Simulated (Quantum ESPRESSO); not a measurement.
# BH3 (Pm-3m): what a setting does to the phonons, part 2 of 5

Aim: how the phonons of BH3 (Pm-3m) move with one setting, and at what cost.

Quantum ESPRESSO 7.5; DFT LDA, scalar-relativistic, plane waves, GBRV ultrasoft pseudopotentials.

So far. Step 2 (A first look): No gap opens on this mesh, so smearing is kept; the start stands at -24 GPa. Step 4 (Self-consistent run for the response): The cell stands at -0.22 GPa, close enough for stiff modes, while soft ones can move. The relaxed cell has a = 2.786 Å (conventional setting).

The structure was built from a prototype and need not be the compound's stable phase.

### 5. Linear response at Γ

At q = 0 one unit cell holds all displacements; symmetry groups them into irreducible representations that are solved one by one. With smeared occupations no response to a homogeneous field can be asked.

Contents of ph.in:

```
phonons
&INPUTPH
  prefix       = 'x'
  outdir       = './tmp'
  fildyn       = 'g.dyn'
  tr2_ph       = 1.0d-18
  alpha_mix(1) = 0.4
  nmix_ph      = 8
/
0.000000000000 0.000000000000 0.000000000000
```

Command:

```sh
$ OMP_NUM_THREADS=1 mpirun -n 4 ph.x -nk 4 -in ph.in > ph.out
```

The program printed:

```text
[banners, grids, parts of the stress and lines that vanish by symmetry left out]
[banner, memory and clock lines left out]
Program PHONON v.7.5

     ./tmp/x.save/

     IMPORTANT: XC functional enforced from input :
     Exchange-correlation= PZ
                           (   1   1   0   0   0   0   0)
     Any further DFT definition will be discarded
     Please, verify this is what you really want

     G-vector sticks info

     Reading collected, re-writing distributed wavefunctions in ./tmp/

     Number and degeneracy of irreps per q-point
       N         xq(1)         xq(2)         xq(3)   N irreps
       1   0.000000000   0.000000000   0.000000000       4
        3   3   3   3

     Calculation of q =    0.0000000   0.0000000   0.0000000

     phonons

     bravais-lattice index     =            0
     lattice parameter (alat)  =       5.2654  a.u.
     unit-cell volume          =     145.9828 (a.u.)^3
     number of atoms/cell      =            4
     number of atomic types    =            2
     kinetic-energy cut-off    =      40.0000  Ry
     charge density cut-off    =     240.0000  Ry
     convergence threshold     =      1.0E-18
     beta                      =       0.4000
     number of iterations used =            8
     Exchange-correlation= PZ
                           (   1   1   0   0   0   0   0)

     celldm(1)=    5.26543  celldm(2)=    0.00000  celldm(3)=    0.00000
     celldm(4)=    0.00000  celldm(5)=    0.00000  celldm(6)=    0.00000

     crystal axes: (cart. coord. in units of alat)
               a(1) = (  1.0000  0.0000  0.0000 )
               a(2) = (  0.0000  1.0000  0.0000 )
               a(3) = (  0.0000  0.0000  1.0000 )

     reciprocal axes: (cart. coord. in units 2 pi/alat)
               b(1) = (  1.0000  0.0000  0.0000 )
               b(2) = (  0.0000  1.0000  0.0000 )
               b(3) = (  0.0000  0.0000  1.0000 )

     Atoms inside the unit cell:

     Cartesian axes

     site n.  atom      mass           positions (alat units)
        1  B      10.8100   tau(    1) = (    0.00000    0.00000    0.00000  )
        2  H       1.0080   tau(    2) = (    0.50000    0.00000    0.00000  )
        3  H       1.0080   tau(    3) = (    0.00000    0.50000    0.00000  )
        4  H       1.0080   tau(    4) = (    0.00000    0.00000    0.50000  )

     Computing dynamical matrix for
                    q = (   0.0000000   0.0000000   0.0000000 )

     49 Sym.Ops. (with q -> -q+G )

     G cutoff =  168.5463  (   9093 G-vectors)     FFT grid: ( 25, 25, 25)
     G cutoff =  112.3642  (   4945 G-vectors)  smooth grid: ( 24, 24, 24)

     number of k points=    84  Marzari-Vanderbilt smearing, width (Ry)=  0.0200
                       cart. coord. in units 2pi/alat
        k(    1) = (   0.0000000   0.0000000   0.0000000), wk =   0.0011574
        k(    2) = (   0.0000000   0.0000000   0.0833333), wk =   0.0069444
        k(    3) = (   0.0000000   0.0000000   0.1666667), wk =   0.0069444
        [... further k-points left out ...]

     PseudoPot. # 1 for B  read from file:
     ./pseudo/B.upf
     Pseudo is Ultrasoft + core correction, Zval =  3.0
     Using radial grid of  781 points,  4 beta functions with:
                l(1) =   0
                l(2) =   0
                l(3) =   1
                l(4) =   1
     Q(r) pseudized with  8 coefficients,  rinner =    1.100   1.100   1.100

     PseudoPot. # 2 for H  read from file:
     ./pseudo/H.upf
     Pseudo is Ultrasoft, Zval =  1.0
     Using radial grid of  615 points,  2 beta functions with:
                l(1) =   0
                l(2) =   0
     Q(r) pseudized with  8 coefficients,  rinner =    0.700

     Mode symmetry, O_h (m-3m)  point group:

     Atomic displacements:
     There are    4 irreducible representations

     Representation     1      3 modes -  To be done

     Representation     2      3 modes -  To be done

     Representation     3      3 modes -  To be done

     Representation     4      3 modes -  To be done

     Alpha used in Ewald sum =   2.6000

     Representation #   1 modes #   1   2   3

     Self-consistent Calculation
      iter #   1   av.it.:   3.7
      thresh= 1.000E-02 alpha_mix =  0.400 |ddv_scf|^2 =  6.843E-08
      iter #   2   av.it.:   7.6
      thresh= 2.616E-05 alpha_mix =  0.400 |ddv_scf|^2 =  1.064E-08
      iter #   3   av.it.:   8.2
      thresh= 1.031E-05 alpha_mix =  0.400 |ddv_scf|^2 =  8.019E-11
      iter #   4   av.it.:   8.4
      thresh= 8.955E-07 alpha_mix =  0.400 |ddv_scf|^2 =  1.193E-12
      iter #   5   av.it.:   8.3
      thresh= 1.092E-07 alpha_mix =  0.400 |ddv_scf|^2 =  4.818E-14
      iter #   6   av.it.:   7.5
      thresh= 2.195E-08 alpha_mix =  0.400 |ddv_scf|^2 =  6.116E-17
      iter #   7   av.it.:   8.3
      thresh= 7.821E-10 alpha_mix =  0.400 |ddv_scf|^2 =  5.459E-18
      iter #   8   av.it.:   7.2
      thresh= 2.337E-10 alpha_mix =  0.400 |ddv_scf|^2 =  2.115E-21

     End of self-consistent calculation

     Convergence has been achieved

     Representation #   2 modes #   4   5   6

     Self-consistent Calculation
      iter #   1   av.it.:   4.1
      thresh= 1.000E-02 alpha_mix =  0.400 |ddv_scf|^2 =  7.029E-08
      iter #   2   av.it.:   7.7
      thresh= 2.651E-05 alpha_mix =  0.400 |ddv_scf|^2 =  9.036E-09
      iter #   3   av.it.:   8.2
      thresh= 9.506E-06 alpha_mix =  0.400 |ddv_scf|^2 =  7.859E-11
      iter #   4   av.it.:   8.3
      thresh= 8.865E-07 alpha_mix =  0.400 |ddv_scf|^2 =  3.371E-13
      iter #   5   av.it.:   8.1
      thresh= 5.806E-08 alpha_mix =  0.400 |ddv_scf|^2 =  4.753E-14
      iter #   6   av.it.:   7.8
      thresh= 2.180E-08 alpha_mix =  0.400 |ddv_scf|^2 =  1.395E-17
[...]
End of self-consistent calculation

     Convergence has been achieved

     Representation #   3 modes #   7   8   9

     Self-consistent Calculation
[...]
End of self-consistent calculation

     Convergence has been achieved

     Representation #   4 modes #  10  11  12

     Self-consistent Calculation
      iter #   1   av.it.:   3.5
      thresh= 1.000E-02 alpha_mix =  0.400 |ddv_scf|^2 =  4.582E-09
      iter #   2   av.it.:   7.6
      thresh= 6.769E-06 alpha_mix =  0.400 |ddv_scf|^2 =  1.474E-09
      iter #   3   av.it.:   7.9
      thresh= 3.839E-06 alpha_mix =  0.400 |ddv_scf|^2 =  9.502E-13
      iter #   4   av.it.:   6.9
      thresh= 9.748E-08 alpha_mix =  0.400 |ddv_scf|^2 =  7.124E-14
      iter #   5   av.it.:   6.2
      thresh= 2.669E-08 alpha_mix =  0.400 |ddv_scf|^2 =  9.549E-17
      iter #   6   av.it.:   6.4
      thresh= 9.772E-10 alpha_mix =  0.400 |ddv_scf|^2 =  2.617E-18
      iter #   7   av.it.:   6.3
      thresh= 1.618E-10 alpha_mix =  0.400 |ddv_scf|^2 =  7.883E-21

     End of self-consistent calculation

     Convergence has been achieved

     Number of q in the star =    1
     List of q in the star:
          1   0.000000000   0.000000000   0.000000000

     Diagonalizing the dynamical matrix

     q = (    0.000000000   0.000000000   0.000000000 )

 **************************************************************************
     freq (    1) =      -0.376800 [THz] =     -12.568692 [cm-1]
     freq (    2) =      -0.376800 [THz] =     -12.568692 [cm-1]
     freq (    3) =      -0.376800 [THz] =     -12.568692 [cm-1]
     freq (    4) =      11.630831 [THz] =     387.962767 [cm-1]
     freq (    5) =      11.630831 [THz] =     387.962767 [cm-1]
     freq (    6) =      11.630831 [THz] =     387.962767 [cm-1]
     freq (    7) =      18.635899 [THz] =     621.626673 [cm-1]
     freq (    8) =      18.635899 [THz] =     621.626673 [cm-1]
     freq (    9) =      18.635899 [THz] =     621.626673 [cm-1]
     freq (   10) =      48.422958 [THz] =    1615.216015 [cm-1]
     freq (   11) =      48.422958 [THz] =    1615.216015 [cm-1]
     freq (   12) =      48.422958 [THz] =    1615.216015 [cm-1]
 **************************************************************************

     Mode symmetry, O_h (m-3m)  point group:

     freq (   1-   3) =        -12.6  [cm-1]   --> T_1u G_15  G_4- I
     freq (   4-   6) =        388.0  [cm-1]   --> T_1u G_15  G_4- I
     freq (   7-   9) =        621.6  [cm-1]   --> T_2u G_25  G_5-
     freq (  10-  12) =       1615.2  [cm-1]   --> T_1u G_15  G_4- I
```

Run time: 21 s. Hardware: 4 MPI ranks of Arm Neoverse V1, shared host; 86 s of CPU time.

This step gave:

* largest acoustic frequency at the zone centre before the sum rule: -12.57 cm⁻¹
* highest optical zone-centre mode (no LO-TO term): 1615 cm⁻¹
* lowest optical zone-centre mode: 388.0 cm⁻¹

The acoustic modes at Γ come out as far as 12.6 cm⁻¹ from zero, where they should vanish, a sizeable error of basis and grid.

### 6. Zone-centre analysis

A rigid shift of the crystal must cost nothing, but grids and finite bases break this; the acoustic sum rule is imposed before the matrix is diagonalised again.

Contents of dynmat.in:

```
&INPUT
  fildyn = 'g.dyn'
  asr    = 'simple'
  fileig = 'dynmat.eig'
/
```

Command:

```sh
$ dynmat.x -in dynmat.in > dynmat.out
```

The program printed:

```text
[banner, memory and clock lines left out]
Program DYNMAT v.7.5

     Reading Dynamical Matrix from file g.dyn
     ...Force constants read
     ...epsilon and Z* not read (not found on file)
     A direction for q was not specified:TO-LO splitting will be absent

     Polarizability (A^3 units)
     multiply by 1.000000 for Clausius-Mossotti correction
         0.000000    0.000000    0.000000
         0.000000    0.000000    0.000000
         0.000000    0.000000    0.000000

     IR activities are in (D/A)^2/amu units

# mode   [cm-1]    [THz]      IR
    1     -0.00   -0.0000    0.0000
    2      0.00    0.0000    0.0000
    3      0.00    0.0000    0.0000
    4    388.11   11.6352    0.0000
    5    388.11   11.6352    0.0000
    6    388.11   11.6352    0.0000
    7    621.73   18.6389    0.0000
    8    621.73   18.6389    0.0000
    9    621.73   18.6389    0.0000
   10   1615.22   48.4229    0.0000
   11   1615.22   48.4229    0.0000
   12   1615.22   48.4229    0.0000

[end of the log left out, with the tail of the file of modes that dynmat.x writes under the same name]
```

The job ended after 0.46 s (1 thread).

Numbers from this step:

| Property | Result |
| --- | --- |
| lowest optical zone-centre mode | 388.1 cm⁻¹ |

Unit eigenvectors of the mass-weighted matrix after the sum rule; no LO-TO term. The modes at Γ (shares of kinetic energy by element, %):

```
mode  frequency (cm⁻¹)  symmetry  B %  H %
   1               0.0  acoustic   78   22
   2               0.0  acoustic   78   22
   3               0.0  acoustic   78   22
   4             388.1       T1u   21   79
   5             388.1       T1u   21   79
   6             388.1       T1u   21   79
   7             621.7       T2u    0  100
   8             621.7       T2u    0  100
   9             621.7       T2u    0  100
  10            1615.2       T1u    1   99
  11            1615.2       T1u    1   99
  12            1615.2       T1u    1   99
```

Displacements in mode 6 (388.1 cm⁻¹), the largest set to 1:
```
B1  -0.01  0.14 -0.25
H2   0.02 -0.58  1.00
H3   0.02 -0.38  1.00
H4   0.02 -0.58  0.65
```

Displacements in mode 12 (1615.2 cm⁻¹), the largest set to 1:
```
B1   0.00  0.00 -0.03
H2   0.00  0.00 -0.36
H3   0.00  0.00 -0.36
H4   0.00  0.00  1.00
```

The rule moves no optical mode by more than 0.2 cm⁻¹.

### 7. Self-consistent run for the response, degauss 0.003 Ry

Smearing blurs the Fermi surface: a wide one hides Kohn anomalies, a narrow one needs more k-points.

Contents of scf.in:

```
&CONTROL
  calculation = 'scf'
  prefix      = 'x'
  outdir      = './tmp'
  pseudo_dir  = './pseudo'
  tprnfor     = .true.
  tstress     = .true.
/
&SYSTEM
  ibrav       = 0
  nat         = 4
  ntyp        = 2
  ecutwfc     = 40.0
  ecutrho     = 240.0
  occupations = 'smearing'
  smearing    = 'mv'
  degauss     = 0.003
/
&ELECTRONS
  conv_thr         = 1.0d-12
  mixing_beta      = 0.7
  electron_maxstep = 100
/
ATOMIC_SPECIES
 B      10.8100  B.upf
 H       1.0080  H.upf
CELL_PARAMETERS angstrom
     2.786345751    0.000000000    0.000000000
     0.000000000    2.786345751    0.000000000
     0.000000000    0.000000000    2.786345751
ATOMIC_POSITIONS crystal
 B      0.000000000   0.000000000   0.000000000
 H      0.500000000   0.000000000   0.000000000
 H      0.000000000   0.500000000   0.000000000
 H      0.000000000   0.000000000   0.500000000
K_POINTS automatic
 12 12 12 0 0 0
```

Command:

```sh
$ OMP_NUM_THREADS=1 mpirun -n 4 pw.x -nk 4 -in scf.in > scf.out
```

The program printed:

```text
[banners, grids, parts of the stress and lines that vanish by symmetry left out]
[banner, memory and clock lines left out]
Program PWSCF v.7.5

[...]
kinetic-energy cutoff     =      40.0000  Ry
     charge density cutoff     =     240.0000  Ry
     scf convergence threshold =      1.0E-12
[...]
Exchange-correlation=  SLA  PZ   NOGX NOGC
                           (   1   1   0   0   0   0   0)
[...]
48 Sym. Ops., with inversion, found
[...]
number of k points=    84  Marzari-Vanderbilt smearing, width (Ry)=  0.0030
[...]
End of self-consistent calculation
[...]
the Fermi energy is     3.3797 ev
!    total energy              =      -9.70792756 Ry
[...]
convergence has been achieved in   8 iterations
[...]
atom    1 type  1   force =     0.00000000    0.00000000    0.00000000
     atom    2 type  2   force =     0.00000000    0.00000000    0.00000000
     atom    3 type  2   force =     0.00000000    0.00000000    0.00000000
     atom    4 type  2   force =     0.00000000    0.00000000    0.00000000
     Total force =     0.000000     Total SCF correction =     0.000000
[...]
total   stress  (Ry/bohr**3)                   (kbar)     P=       -3.61
[...]
XML data file, charge density, pseudopotentials, collected wavefunctions
```

Elapsed: 2 s, on 4 MPI ranks.

### 8. Zone-centre response, degauss 0.003 Ry

It starts from a fresh copy of the ground state of step 7.

Changes to ph.in since step 5:

```diff
@@ -4,3 +4,3 @@
   outdir       = './tmp'
-  fildyn       = 'g.dyn'
+  fildyn       = 's.dyn'
   tr2_ph       = 1.0d-18
```

Command:

```sh
$ OMP_NUM_THREADS=1 mpirun -n 4 ph.x -nk 4 -in ph.in > ph.out
```

The program printed:

```text
[banners, grids, parts of the stress and lines that vanish by symmetry left out]
[banner, memory and clock lines left out]
Program PHONON v.7.5

[...]
Exchange-correlation= PZ
                           (   1   1   0   0   0   0   0)
[...]
kinetic-energy cut-off    =      40.0000  Ry
     charge density cut-off    =     240.0000  Ry
     convergence threshold     =      1.0E-18
[...]
Exchange-correlation= PZ
                           (   1   1   0   0   0   0   0)
[...]
q = (   0.0000000   0.0000000   0.0000000 )
     49 Sym.Ops. (with q -> -q+G )
     G cutoff =  168.5463  (   9093 G-vectors)     FFT grid: ( 25, 25, 25)
     G cutoff =  112.3642  (   4945 G-vectors)  smooth grid: ( 24, 24, 24)
     number of k points=    84  Marzari-Vanderbilt smearing, width (Ry)=  0.0030
[...]
Mode symmetry, O_h (m-3m)  point group:
[...]
Representation #   1 modes #   1   2   3
[...]
End of self-consistent calculation
[...]
End of self-consistent calculation
     Convergence has been achieved
[...]
q = (    0.000000000   0.000000000   0.000000000 )
[...]
freq (    1) =      -0.376916 [THz] =     -12.572550 [cm-1]
     freq (    2) =      -0.376916 [THz] =     -12.572550 [cm-1]
     freq (    3) =      -0.376916 [THz] =     -12.572550 [cm-1]
     freq (    4) =      11.069309 [THz] =     369.232419 [cm-1]
     freq (    5) =      11.069309 [THz] =     369.232419 [cm-1]
     freq (    6) =      11.069309 [THz] =     369.232419 [cm-1]
     freq (    7) =      18.925298 [THz] =     631.279999 [cm-1]
     freq (    8) =      18.925298 [THz] =     631.279999 [cm-1]
     freq (    9) =      18.925298 [THz] =     631.279999 [cm-1]
     freq (   10) =      48.293426 [THz] =    1610.895293 [cm-1]
     freq (   11) =      48.293426 [THz] =    1610.895293 [cm-1]
     freq (   12) =      48.293426 [THz] =    1610.895293 [cm-1]
[...]
Mode symmetry, O_h (m-3m)  point group:
     freq (   1-   3) =        -12.6  [cm-1]   --> T_1u G_15  G_4- I
     freq (   4-   6) =        369.2  [cm-1]   --> T_1u G_15  G_4- I
     freq (   7-   9) =        631.3  [cm-1]   --> T_2u G_25  G_5-
     freq (  10-  12) =       1610.9  [cm-1]   --> T_1u G_15  G_4- I
```

The job ended after 21 s (4 MPI ranks).

### 9. Ground state, degauss 0.006 Ry

Changes to scf.in since step 7:

```diff
@@ -16,3 +16,3 @@
   smearing    = 'mv'
-  degauss     = 0.003
+  degauss     = 0.006
 /
```

Command:

```sh
$ OMP_NUM_THREADS=1 mpirun -n 4 pw.x -nk 4 -in scf.in > scf.out
```

The program printed:

```text
[banners, grids, parts of the stress and lines that vanish by symmetry left out]
[banner, memory and clock lines left out]
Program PWSCF v.7.5

[...]
kinetic-energy cutoff     =      40.0000  Ry
     charge density cutoff     =     240.0000  Ry
     scf convergence threshold =      1.0E-12
[...]
Exchange-correlation=  SLA  PZ   NOGX NOGC
                           (   1   1   0   0   0   0   0)
[...]
48 Sym. Ops., with inversion, found
[...]
number of k points=    84  Marzari-Vanderbilt smearing, width (Ry)=  0.0060
[...]
End of self-consistent calculation
[...]
the Fermi energy is     3.3809 ev
!    total energy              =      -9.70792602 Ry
[...]
convergence has been achieved in   8 iterations
[...]
atom    1 type  1   force =     0.00000000    0.00000000    0.00000000
     atom    2 type  2   force =     0.00000000    0.00000000    0.00000000
     atom    3 type  2   force =     0.00000000    0.00000000    0.00000000
     atom    4 type  2   force =     0.00000000    0.00000000    0.00000000
     Total force =     0.000000     Total SCF correction =     0.000000
[...]
total   stress  (Ry/bohr**3)                   (kbar)     P=       -3.60
[...]
XML data file, charge density, pseudopotentials, collected wavefunctions
```

It took 2 s on 4 MPI ranks; 7.8 s of CPU time.

### 10. Linear response at Γ, degauss 0.006 Ry

It starts from a fresh copy of the ground state of step 9.

ph.in is that of step 8.

Command:

```sh
$ OMP_NUM_THREADS=1 mpirun -n 4 ph.x -nk 4 -in ph.in > ph.out
```

The program printed:

```text
[banners, grids, parts of the stress and lines that vanish by symmetry left out]
[banner, memory and clock lines left out]
Program PHONON v.7.5

[...]
Exchange-correlation= PZ
                           (   1   1   0   0   0   0   0)
[...]
kinetic-energy cut-off    =      40.0000  Ry
     charge density cut-off    =     240.0000  Ry
     convergence threshold     =      1.0E-18
[...]
Exchange-correlation= PZ
                           (   1   1   0   0   0   0   0)
[...]
q = (   0.0000000   0.0000000   0.0000000 )
     49 Sym.Ops. (with q -> -q+G )
     G cutoff =  168.5463  (   9093 G-vectors)     FFT grid: ( 25, 25, 25)
     G cutoff =  112.3642  (   4945 G-vectors)  smooth grid: ( 24, 24, 24)
     number of k points=    84  Marzari-Vanderbilt smearing, width (Ry)=  0.0060
[...]
Mode symmetry, O_h (m-3m)  point group:
[...]
Representation #   1 modes #   1   2   3
[...]
End of self-consistent calculation
[...]
End of self-consistent calculation
     Convergence has been achieved
[...]
q = (    0.000000000   0.000000000   0.000000000 )
[...]
freq (    1) =      -0.376917 [THz] =     -12.572582 [cm-1]
     freq (    2) =      -0.376917 [THz] =     -12.572582 [cm-1]
     freq (    3) =      -0.376917 [THz] =     -12.572582 [cm-1]
     freq (    4) =      11.108410 [THz] =     370.536676 [cm-1]
     freq (    5) =      11.108410 [THz] =     370.536676 [cm-1]
     freq (    6) =      11.108410 [THz] =     370.536676 [cm-1]
     freq (    7) =      18.812689 [THz] =     627.523754 [cm-1]
     freq (    8) =      18.812689 [THz] =     627.523754 [cm-1]
     freq (    9) =      18.812689 [THz] =     627.523754 [cm-1]
     freq (   10) =      48.301214 [THz] =    1611.155087 [cm-1]
     freq (   11) =      48.301214 [THz] =    1611.155087 [cm-1]
     freq (   12) =      48.301214 [THz] =    1611.155087 [cm-1]
[...]
Mode symmetry, O_h (m-3m)  point group:
     freq (   1-   3) =        -12.6  [cm-1]   --> T_1u G_15  G_4- I
     freq (   4-   6) =        370.5  [cm-1]   --> T_1u G_15  G_4- I
     freq (   7-   9) =        627.5  [cm-1]   --> T_2u G_25  G_5-
     freq (  10-  12) =       1611.2  [cm-1]   --> T_1u G_15  G_4- I
```

Run time: 21 s. Hardware: 4 MPI ranks.

[end of part 2 of 5]

[Host names and launcher messages were left out of these logs when they were recorded.]

[Logs are printed without paths, hosts, clocks, repeated set-up lines and the standing remarks that a program may print on its own settings, such as how far it seeks lower states.]

[Hosts, paths, dates, database ids (printed as entryN), source tags and the programs' standing remarks are cut or masked in the printed files.]
